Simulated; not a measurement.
Entries from a set of simulations; values are calculated unless marked as measured.

```
(GaN)3(SiC)1 [0001] superlattice, started as wurtzite: relaxing the cell for a p
1.0
     3.20036    0.00000    0.00000
    -1.60018    2.77160    0.00000
     0.00000    0.00000   10.44484
C Ga N Si
1 3 3 1
Direct
  0.66667 0.33333 0.92988
  0.33333 0.66667 0.99418
  0.66667 0.33333 0.24468
  0.33333 0.66667 0.49572
  0.33333 0.66667 0.18966
  0.66667 0.33333 0.44074
  0.33333 0.66667 0.69305
  0.66667 0.33333 0.76208
# method: DFT PBE, scalar-relativistic, plane waves, PAW
# program: unnamed code
# settings of one run: cutoff 420 eV, 12×12×4 k-mesh, Methfessel-Paxton occupations, smearing width 0.2 eV
# cost: 4 runs, 40 s in all on 8 threads of Arm Neoverse V2, shared host (the runs of this entry)
# notes: The structure was built from a prototype and need not be the compound’s stable phase. The starting cell was built on a prototype and not taken from a measurement, so the phase need not exist.
# space group after relaxation (within 0.01 Å): P3m1
# lattice constant a: 3.200 Å
# lattice constant b: 3.200 Å
# lattice constant c: 10.445 Å
# volume per atom: 11.6 Å³
```

[Logs are printed without paths, hosts, clocks, repeated set-up lines and the standing remarks that a program may print on its own settings, such as how far it seeks lower states.]

[Hosts, paths, dates, database ids (printed as entryN), source tags and the programs' standing remarks are cut or masked in the printed files.]
